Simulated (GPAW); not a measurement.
# Ballistic transport through furan-2,5-dithiol between two Pd chains, cheap and dear

Wanted: the zero-bias transmission of furan-2,5-dithiol between two Pd chains on a ladder of levels, with run times.

Calculated with GPAW 26.7.0; GPAW LCAO, PAW setups; Landauer transmission from Green's functions with principal layers (ASE), zero bias.

## Step 1: Starting point

The cell holds 23 atoms: 14 Pd, 2 S, 4 C, 2 H and 1 O. Cell: a = 13.629 Å, b = 9.000 Å, c = 41.949 Å, α = 90.0°, β = 90.0°, γ = 90.0°. Regions: left lead, 7 atoms (7 Pd); channel, 9 atoms (2 S, 4 C, 2 H and 1 O); right lead, 7 atoms (7 Pd). Vacuum lies along a and b. The structure is stacked along c, and the current runs across the ab planes.

## Step 2: Double-zeta polarised basis

The script solves lead and junction separately, takes H and S in the orbital basis, and joins semi-infinite leads through their self-energies; the dzp basis is the working standard.

run.py reads:

```python
import json
import numpy as np
from ase import Atoms
from ase.transport.calculators import TransportCalculator
from gpaw import GPAW, FermiDirac
from gpaw.lcao.tools import get_lcao_hamiltonian
from scipy.linalg import eigh

# The junction with lead layers at both ends, along the third cell vector
device = Atoms(
    ['Pd', 'Pd', 'Pd', 'Pd', 'Pd', 'Pd', 'Pd', 'S', 'C', 'H', 'O', 'C', 'C', 'C', 'H', 'S', 'Pd', 'Pd', 'Pd', 'Pd', 'Pd', 'Pd', 'Pd'],
    positions=[
        [6.81427, 4.50000, 1.25000],
        [6.81427, 4.50000, 3.75000],
        [6.81427, 4.50000, 6.25000],
        [6.81427, 4.50000, 8.75000],
        [6.81427, 4.50000, 11.25000],
        [6.81427, 4.50000, 13.75000],
        [6.81427, 4.50000, 16.25000],
        [8.13430, 4.50001, 18.23038],
        [8.23105, 4.50001, 19.96517],
        [10.37853, 4.50001, 20.42121],
        [7.11518, 4.50001, 20.74712],
        [9.35348, 4.50001, 20.76503],
        [7.51582, 4.50000, 22.05100],
        [8.89448, 4.50000, 22.10558],
        [9.49993, 4.49999, 23.00092],
        [6.37030, 4.50000, 23.36091],
        [6.81427, 4.50000, 25.69914],
        [6.81427, 4.50000, 28.19914],
        [6.81427, 4.50000, 30.69914],
        [6.81427, 4.50000, 33.19914],
        [6.81427, 4.50000, 35.69914],
        [6.81427, 4.50000, 38.19914],
        [6.81427, 4.50000, 40.69914]],
    cell=[[13.62853, 0.0, 0.0], [0.0, 9.0, 0.0], [0.0, 0.0, 41.94914]],
    pbc=True)

# One principal layer of the lead: the first 5 atoms of the device
lead = Atoms(
    ['Pd', 'Pd', 'Pd', 'Pd', 'Pd'],
    positions=[
        [6.81427, 4.50000, 1.25000],
        [6.81427, 4.50000, 3.75000],
        [6.81427, 4.50000, 6.25000],
        [6.81427, 4.50000, 8.75000],
        [6.81427, 4.50000, 11.25000]],
    cell=[[13.62853, 0.0, 0.0], [0.0, 9.0, 0.0], [0.0, 0.0, 12.5]],
    pbc=True)

settings = dict(mode='lcao', basis='dzp', xc='PBE', h=0.18,
                occupations=FermiDirac(0.1), maxiter=250,
                mixer=dict(beta=0.1, nmaxold=8, weight=100.0),
                convergence=dict(density=0.0001))
energies = np.arange(-2, 2 + 1e-9, 0.05)
eta = 0.0001
n1, n2 = 1, 1
# k and -k transmit alike, so half of the mesh across the current serves
mesh = [(i, j) for i in range(n1) for j in range(n2) if (i, j) <= (-i % n1, -j % n2)]
weights = np.array([1 if (i, j) == (-i % n1, -j % n2) else 2 for i, j in mesh]) / (n1 * n2)


def ground_state(atoms, size, txt):
    atoms.calc = GPAW(kpts={'size': size, 'gamma': True}, symmetry={'tolerance': 1e-3}, txt=txt, **settings)
    atoms.get_potential_energy()
    return atoms.calc.get_fermi_level()


def blocks(atoms, fermi, points, nz, cells):
    """H - E_F S and S between cell 0 and the cells above it, at each point across the current."""
    kz = np.arange(nz) / nz
    calc = atoms.calc.fixed_density(kpts=[(*k, z) for k in points for z in kz], symmetry='off', txt=None)
    H, S = get_lcao_hamiltonian(calc)
    H = (H - fermi * S).reshape(len(H), len(points), nz, *S.shape[1:])
    S = S.reshape(H.shape[1:])
    phases = [np.exp(-2j * np.pi * kz * R) / nz for R in cells]
    return [(np.einsum('skzij,z->ksij', H, p), np.einsum('kzij,z->kij', S, p)) for p in phases]


def pair(a, b):
    return np.block([[a, b], [b.T.conj(), a]])


def count_channels(h, s, cells, nk=240):
    """Half the number of times that the lead's bands cross each energy, unfolded to its shortest repeat."""
    b = len(h) // cells
    bands = []
    for k in (np.arange(nk + 1) + 0.5) / nk:
        hk, sk = h[:b, :b].copy(), s[:b, :b].copy()
        for R in range(1, cells):
            phase, block = np.exp(2j * np.pi * k * R), slice(R * b, (R + 1) * b)
            hk += h[:b, block] * phase + (h[:b, block] * phase).T.conj()
            sk += s[:b, block] * phase + (s[:b, block] * phase).T.conj()
        w, u = eigh(sk)
        x = u[:, w > 1e-5] / w[w > 1e-5]**0.5  # drop near-dependent combinations
        bands.append(np.r_[eigh(x.T.conj() @ hk @ x, eigvals_only=True), [1e9] * (w <= 1e-5).sum()])
    below = np.array(bands)[:, :, None] < energies
    return (below[1:] != below[:-1]).sum((0, 1)) / 2


fermi_lead = ground_state(lead, (1, 1, 9), 'lead.txt')
fermi_device = ground_state(device, (1, 1, 2), 'device.txt')
T, channels, eigen, tail, misfit, shifts = [], [], [], 0.0, 0.0, []
for first in range(0, len(mesh), 210):
    points = [(i / n1, j / n2) for i, j in mesh[first:first + 210]]
    (H0k, S0k), (H1k, S1k), (H2k, _) = blocks(lead, fermi_lead, points, 5, range(3))
    [(Hk, Sk)] = blocks(device, fermi_device, points, 2, [0])
    tail = max(tail, abs(H2k).max())
    for H0, S0, H1, S1, H, S in zip(H0k, S0k, H1k, S1k, Hk, Sk):
        n = len(S0)
        # Shift the lead onto the potential of the device's first layer
        shift = ((H[:, 0, 0] - H0[:, 0, 0]) / S0[0, 0]).real.mean()
        shifts.append(shift)
        misfit = max(misfit, abs(H[:, :n, :n] - H0 - shift * S0).max())
        Tk, Ck, Ek = [], [], []
        for s in range(len(H)):
            t = s % len(H0)  # a lead without moments serves both spins
            h1, s1 = pair(H0[t] + shift * S0, H1[t] + shift * S1), pair(S0, S1)
            leads = dict(h1=h1, s1=s1, energies=energies, eta=eta, eta1=eta, eta2=eta)
            calc = TransportCalculator(h=H[s], s=S, eigenchannels=3, **leads)
            Tk.append(calc.get_transmission())
            Ek.append(np.sort(calc.eigenchannels_ne, axis=0)[::-1])
            Ck.append(count_channels(h1, s1, 10))
        T.append(Tk)
        channels.append(Ck)
        eigen.append(Ek)
T, channels = np.array(T), np.array(channels)
mean, open_channels = np.einsum('kse,k->se', T, weights), np.einsum('kse,k->se', channels, weights)

print(f'basis functions: device {len(S)}, principal layer {n}')
print(f'Fermi level: lead {fermi_lead:.4f} eV, device {fermi_device:.4f} eV; lead shifted by {np.mean(shifts):.4f} eV')
print(f'largest coupling past the next layer {tail:.2e} eV, largest misfit of the first layer {misfit:.3f} eV')
print('  E-E_F (eV)   ' + 'T (one spin)  channels')
for e, t, c in zip(energies, mean.T, open_channels.T):
    print(f'{e:10.3f}  ', *[f'{x:11.4e}' for x in t], *[f'{x:9.4f}' for x in c])

kT = 8.617333e-5 * 300
fine = np.linspace(energies[0], energies[-1], 4001)
both = np.exp(np.interp(fine, energies, np.log(np.maximum(mean.sum(0) * 2 / len(mean), 1e-30))))
fermi = lambda mu: 1 / (1 + np.exp(np.clip((fine - mu) / kT, -200, 200)))
slope = fermi(0) * (1 - fermi(0)) / kT
G = np.trapezoid(both * slope, fine) / 2
seebeck = -np.trapezoid(both * slope * fine, fine) / (2 * G * 300) * 1e6
print(f'conductance at 300 K: {G:.5g} G0 a cell; thermopower {seebeck:.4g} uV/K')
bias = [0.1, 0.2, 0.5, 1.0, 1.5, 2.0]
current = [38.74 * np.trapezoid(both * (fermi(V / 2) - fermi(-V / 2)), fine) for V in bias]
for V, I in zip(bias, current):
    print(f'current from the zero-bias T(E) at {V} V: {I:.5g} uA')
zero = abs(energies).argmin()
json.dump(dict(energies=energies.tolist(), T=mean.tolist(), channels=open_channels.tolist(), G=G, seebeck=seebeck,
               bias=bias, current=current, tail=tail, misfit=misfit, shift=np.mean(shifts), n_device=len(S), n_lead=n,
               fermi=[fermi_lead, fermi_device], energy=device.get_potential_energy(),
               moments=device.get_magnetic_moments().tolist(), mesh=mesh, weights=weights.tolist(),
               T_k=T[:, :, zero].tolist(), eigen=np.array(eigen[0]).tolist()), open('result.json', 'w'))
```

Started as:

```sh
$ OMP_NUM_THREADS=1 OPENBLAS_NUM_THREADS=1 python run.py
```

The program printed:

```text
basis functions: device 479, principal layer 135
Fermi level: lead -4.3767 eV, device -4.2685 eV; lead shifted by -0.0029 eV
largest coupling past the next layer 1.07e-04 eV, largest misfit of the first layer 0.098 eV
  E-E_F (eV)   T (one spin)  [channel counts left out]
    -2.000    1.0542e+00
    -1.950    1.0263e+00
    -1.900    9.8436e-01
    -1.850    9.3674e-01
    -1.800    8.8998e-01
    -1.750    8.5008e-01
    -1.700    8.2026e-01
    -1.650    8.0191e-01
    -1.600    7.9456e-01
    -1.550    7.9811e-01
    -1.500    8.1127e-01
    -1.450    8.3265e-01
    -1.400    8.6049e-01
    -1.350    8.9261e-01
    -1.300    9.2636e-01
    -1.250    9.5856e-01
[...]
1.650    4.5284e-04
     1.700    4.5514e-04
     1.750    4.5779e-04
     1.800    4.6081e-04
     1.850    4.6422e-04
     1.900    4.6804e-04
     1.950    4.7226e-04
     2.000    4.7690e-04
conductance at 300 K: 0.5226 G0 a cell; thermopower 31.67 uV/K
current from the zero-bias T(E) at 0.1 V: 3.9709 uA
current from the zero-bias T(E) at 0.2 V: 7.5123 uA
current from the zero-bias T(E) at 0.5 V: 15.826 uA
current from the zero-bias T(E) at 1.0 V: 27.407 uA
current from the zero-bias T(E) at 1.5 V: 42.441 uA
current from the zero-bias T(E) at 2.0 V: 60.789 uA
```

Elapsed: 8.4 min, on 1 thread of Arm Neoverse V1, shared host; peak memory 3.1 GiB.

Numbers from this step:

```
conductance                                    : 0.5226 G₀
largest coupling past the next principal layer : 1.07e-4 eV
largest misfit of the first principal layer    : 0.09794 eV
shift that aligns the lead                     : -0.002878 eV
basis functions of the junction                : 479
basis functions of a principal layer           : 135
transmission at the Fermi level (one spin)     : 0.5544
```

One spin. Transmission, zone mean against energy, zero at the Fermi level:

```tsv
energy (eV)	transmission, zone mean
-2.00	1.05
-1.90	0.984
-1.80	0.890
-1.70	0.820
-1.55	0.798
-1.45	0.833
-1.35	0.893
-1.25	0.959
-1.15	1.00
-1.05	0.886
-0.90	0.958
-0.80	1.01
-0.70	0.851
-0.60	0.715
-0.50	0.664
-0.40	0.556
-0.25	0.670
-0.15	0.685
-0.05	0.626
0.00	0.554
0.05	0.433
0.15	3.2e-4
0.25	4.5e-4
0.40	4.4e-4
0.50	4.4e-4
0.60	4.3e-4
0.70	4.4e-4
0.80	4.4e-4
0.90	4.4e-4
1.05	4.4e-4
1.15	4.4e-4
1.25	4.4e-4
1.35	4.5e-4
1.45	4.5e-4
1.55	4.5e-4
1.70	4.6e-4
1.80	4.6e-4
1.90	4.7e-4
2.00	4.8e-4
```

Not self-consistent under bias; the bias window is split evenly. Table of current through one cell, from the zero-bias transmission by bias:

```tsv
bias (V)	current through one cell, from the zero-bias transmission (μA)
0.100	3.97
0.200	7.51
0.500	15.8
1.000	27.4
1.500	42.4
2.000	60.8
```

Transmission of the three most open eigenchannels against energy, zero at the Fermi level:

```tsv
energy (eV)	channel 1	channel 2	channel 3
-2.000	0.985	0.0676	0.00123
-1.800	0.830	0.0590	9.3e-4
-1.600	0.745	0.0488	7.4e-4
-1.400	0.818	0.0422	6.4e-4
-1.200	0.944	0.0407	5.9e-4
-1.000	0.801	0.0949	8.4e-4
-0.800	0.950	0.0643	5.6e-4
-0.600	0.672	0.0426	8.3e-4
-0.400	0.515	0.0409	4.6e-4
-0.200	0.635	0.0491	0.00101
0.000	0.512	0.0410	0.00110
0.200	4.4e-4	2.8e-10	5.6e-11
0.400	4.4e-4	6.8e-11	0
0.600	4.3e-4	6.9e-11	0
0.800	4.4e-4	6.8e-11	0
1.000	4.4e-4	6.6e-11	0
1.200	4.4e-4	6.4e-11	0
1.400	4.5e-4	6.0e-11	0
1.600	4.5e-4	5.6e-11	0
1.800	4.6e-4	5.0e-11	0
2.000	4.8e-4	4.2e-11	0
```

Couplings past the next layer reach 1.1e-4 eV, small enough to drop; the matrix elements of the cell's first layer differ from the bulk lead's by up to 0.098 eV. That layer keeps its own values in the calculation, and only beyond it is the lead taken as perfect. The Fermi levels of lead and junction count from different zeros of potential, one for each periodic cell; with both set to zero, the small remaining shift is what aligns them. By hand: G = 0.5226 × 77.48 μS = 40.5 μS, a resistance of 24.7 kΩ; at 0.1 V a linear junction would pass 4.05 μA, and the integral over the bias window gives 3.97 μA.

## Step 3: Single-zeta polarised basis

One radial function a shell plus polarisation makes the matrices smaller; the question is what that costs.

Changes to run.py since step 2:

```diff
@@ -50,3 +50,3 @@
 
-settings = dict(mode='lcao', basis='dzp', xc='PBE', h=0.18,
+settings = dict(mode='lcao', basis='szp(dzp)', xc='PBE', h=0.18,
                 occupations=FermiDirac(0.1), maxiter=250,
```

The program printed:

```text
basis functions: device 281, principal layer 75
Fermi level: lead -4.5372 eV, device -4.5689 eV; lead shifted by 0.0007 eV
largest coupling past the next layer 1.09e-04 eV, largest misfit of the first layer 0.109 eV
  E-E_F (eV)   T (one spin)  [channel counts left out]
    -2.000    9.9944e-01
    -1.950    1.0382e+00
    -1.900    1.0529e+00
    -1.850    1.0477e+00
    -1.800    1.0314e+00
    -1.750    1.0130e+00
    -1.700    9.9810e-01
    -1.650    9.9102e-01
    -1.600    9.8757e-01
    -1.550    9.9174e-01
    -1.500    1.0001e+00
    -1.450    1.0101e+00
    -1.400    1.0177e+00
    -1.350    1.0172e+00
    -1.300    9.9922e-01
    -1.250    9.4398e-01
[...]
1.650    1.9903e-04
     1.700    2.0082e-04
     1.750    2.0302e-04
     1.800    2.0566e-04
     1.850    2.0879e-04
     1.900    2.1246e-04
     1.950    2.1671e-04
     2.000    2.2161e-04
conductance at 300 K: 0.2466 G0 a cell; thermopower 100.1 uV/K
current from the zero-bias T(E) at 0.1 V: 1.917 uA
current from the zero-bias T(E) at 0.2 V: 3.9201 uA
current from the zero-bias T(E) at 0.5 V: 10.753 uA
current from the zero-bias T(E) at 1.0 V: 22.725 uA
current from the zero-bias T(E) at 1.5 V: 35.367 uA
current from the zero-bias T(E) at 2.0 V: 52.272 uA
```

Elapsed: 5.4 min, on 1 thread; peak memory 2.9 GiB.

Numbers from this step:

```
conductance                                    : 0.2466 G₀
largest coupling past the next principal layer : 1.09e-4 eV
largest misfit of the first principal layer    : 0.1093 eV
shift that aligns the lead                     : 6.72e-4 eV
basis functions of the junction                : 281
basis functions of a principal layer           : 75
transmission at the Fermi level (one spin)     : 0.2931
```

One spin. Table of transmission, zone mean by energy, zero at the Fermi level:

energy (eV), transmission, zone mean and a bar:
```
    -2.00       1.00 ############################
    -1.90       1.05 ##############################
    -1.80       1.03 #############################
    -1.70       1.00 ############################
    -1.55       0.99 ############################
    -1.45       1.01 #############################
    -1.35       1.02 #############################
    -1.25       0.94 ###########################
    -1.15       0.68 ###################
    -1.05       0.98 ############################
    -1.00       1.00 #############################
    -0.90       0.89 #########################
    -0.80       0.78 ######################
    -0.70       0.73 #####################
    -0.60       0.47 #############
    -0.50       0.61 #################
    -0.40       0.62 ##################
    -0.35       0.62 ##################
    -0.25       0.62 ##################
    -0.15       0.59 #################
    -0.05       0.46 #############
     0.00       0.29 ########
     0.05       0.03 #
     0.15       0.00 
     0.25       0.00 
     0.40       0.00 
     0.50       0.00 
     0.60       0.00 
     0.70       0.00 
     0.80       0.00 
     0.90       0.00 
     1.05       0.00 
     1.15       0.00 
     1.25       0.00 
     1.35       0.00 
     1.45       0.00 
     1.55       0.00 
     1.70       0.00 
     1.80       0.00 
     1.90       0.00 
     2.00       0.00
```

Not self-consistent under bias; the bias window is split evenly. The current through one cell, from the zero-bias transmission by bias:

```tsv
bias (V)	current through one cell, from the zero-bias transmission (μA)
0.100	1.92
0.200	3.92
0.500	10.8
1.000	22.7
1.500	35.4
2.000	52.3
```

The transmission of the three most open eigenchannels by energy, zero at the Fermi level:

```tsv
energy (eV)	channel 1	channel 2	channel 3
-2.000	0.943	0.0560	7.3e-4
-1.800	0.971	0.0594	5.8e-4
-1.600	0.930	0.0571	5.0e-4
-1.400	0.964	0.0530	4.8e-4
-1.200	0.726	0.0598	7.1e-4
-1.000	0.931	0.0693	4.7e-4
-0.800	0.709	0.0730	8.4e-4
-0.600	0.414	0.0517	1.2e-6
-0.400	0.557	0.0663	1.4e-6
-0.200	0.544	0.0682	2.9e-4
0.000	0.239	0.0536	7.4e-4
0.200	2.7e-4	4.9e-11	5.2e-12
0.400	2.2e-4	5.5e-12	0
0.600	2.0e-4	5.6e-12	0
0.800	2.0e-4	5.7e-12	0
1.000	2.0e-4	5.7e-12	0
1.200	2.0e-4	5.6e-12	0
1.400	1.9e-4	5.2e-12	0
1.600	2.0e-4	4.7e-12	0
1.800	2.1e-4	3.8e-12	0
2.000	2.2e-4	2.8e-12	0
```

The conductance, 0.247 G₀, lies 53 % below that of the dzp run.

## Step 4: Minimal basis

The minimal basis is the cheapest rung: no second zeta and no polarisation.

Changes to run.py since step 3:

```diff
@@ -50,3 +50,3 @@
 
-settings = dict(mode='lcao', basis='szp(dzp)', xc='PBE', h=0.18,
+settings = dict(mode='lcao', basis='sz(dzp)', xc='PBE', h=0.18,
                 occupations=FermiDirac(0.1), maxiter=250,
```

The program printed:

```text
basis functions: device 198, principal layer 60
Fermi level: lead -4.5593 eV, device -4.6381 eV; lead shifted by 0.0009 eV
largest coupling past the next layer 1.08e-04 eV, largest misfit of the first layer 0.051 eV
  E-E_F (eV)   T (one spin)  channels
    -2.000    1.0121e+00    3.0000
    -1.950    1.0528e+00    3.0000
    -1.900    1.0642e+00    3.0000
[...]
1.950    1.4497e-04    1.0000
     2.000    1.5221e-04    1.0000
conductance at 300 K: 0.35618 G0 a cell; thermopower 84.26 uV/K
current from the zero-bias T(E) at 0.1 V: 2.7272 uA
current from the zero-bias T(E) at 0.2 V: 5.3931 uA
current from the zero-bias T(E) at 0.5 V: 13.903 uA
current from the zero-bias T(E) at 1.0 V: 28.475 uA
current from the zero-bias T(E) at 1.5 V: 44.052 uA
current from the zero-bias T(E) at 2.0 V: 60.787 uA
```

Elapsed: 4.6 min, on 1 thread; peak memory 2.8 GiB.

This step gave:

```
conductance                                             : 0.3562 G₀
largest coupling past the next principal layer          : 1.08e-4 eV
largest misfit of the first principal layer             : 0.05141 eV
shift that aligns the lead                              : 8.62e-4 eV
basis functions of the junction                         : 198
basis functions of a principal layer                    : 60
transmission at the Fermi level (one spin)              : 0.4205
open channels of the lead at the Fermi level (one spin) : 4
```

The conductance, 0.356 G₀, lies 32 % below that of the dzp run.

## Step 5: RPBE in the dzp basis: xc = "RPBE"

Back in the dzp basis, the functional changes from PBE to RPBE, to set the spread between functionals beside that between bases.

Changes to run.py since step 4:

```diff
@@ -50,3 +50,3 @@
 
-settings = dict(mode='lcao', basis='sz(dzp)', xc='PBE', h=0.18,
+settings = dict(mode='lcao', basis='dzp', xc='RPBE', h=0.18,
                 occupations=FermiDirac(0.1), maxiter=250,
```

The program printed:

```text
basis functions: device 479, principal layer 135
Fermi level: lead -4.2226 eV, device -4.1244 eV; lead shifted by -0.0030 eV
largest coupling past the next layer 1.02e-04 eV, largest misfit of the first layer 0.103 eV
  E-E_F (eV)   T (one spin)  [channel counts left out]
    -2.000    1.0472e+00
    -1.950    1.0116e+00
    -1.900    9.6234e-01
[...]
1.950    4.8110e-04
     2.000    4.8544e-04
conductance at 300 K: 0.4943 G0 a cell; thermopower 36.48 uV/K
current from the zero-bias T(E) at 0.1 V: 3.7454 uA
current from the zero-bias T(E) at 0.2 V: 7.0634 uA
current from the zero-bias T(E) at 0.5 V: 15.171 uA
current from the zero-bias T(E) at 1.0 V: 25.492 uA
current from the zero-bias T(E) at 1.5 V: 38.697 uA
current from the zero-bias T(E) at 2.0 V: 57.227 uA
```

It took 8.2 min on 1 thread; peak memory 3.1 GiB.

Numbers from this step:

* conductance: 0.4943 G₀
* largest coupling past the next principal layer: 1.02e-4 eV
* largest misfit of the first principal layer: 0.1030 eV
* shift that aligns the lead: -0.002951 eV
* basis functions of the junction: 479
* basis functions of a principal layer: 135
* transmission at the Fermi level (one spin): 0.5300

The conductance, 0.494 G₀, lies 5.4 % below that of the dzp run.

## Step 6: All levels side by side

Times are for 1 thread of Arm Neoverse V1, shared host. The series side by side:

```tsv
no.	run	conductance (G₀)	time	memory (GiB)
1	dzp	0.5226	8.4 min	3.1
2	szp	0.2466	5.4 min	2.9
3	sz	0.3562	4.6 min	2.8
4	dzp RPBE	0.4943	8.2 min	3.1
```

(Continued in part 2 of 2.)

[Logs are printed without paths, hosts, clocks, repeated set-up lines and the standing remarks that a program may print on its own settings, such as how far it seeks lower states.]

[Hosts, paths, dates, database ids (printed as entryN), source tags and the programs' standing remarks are cut or masked in the printed files.]
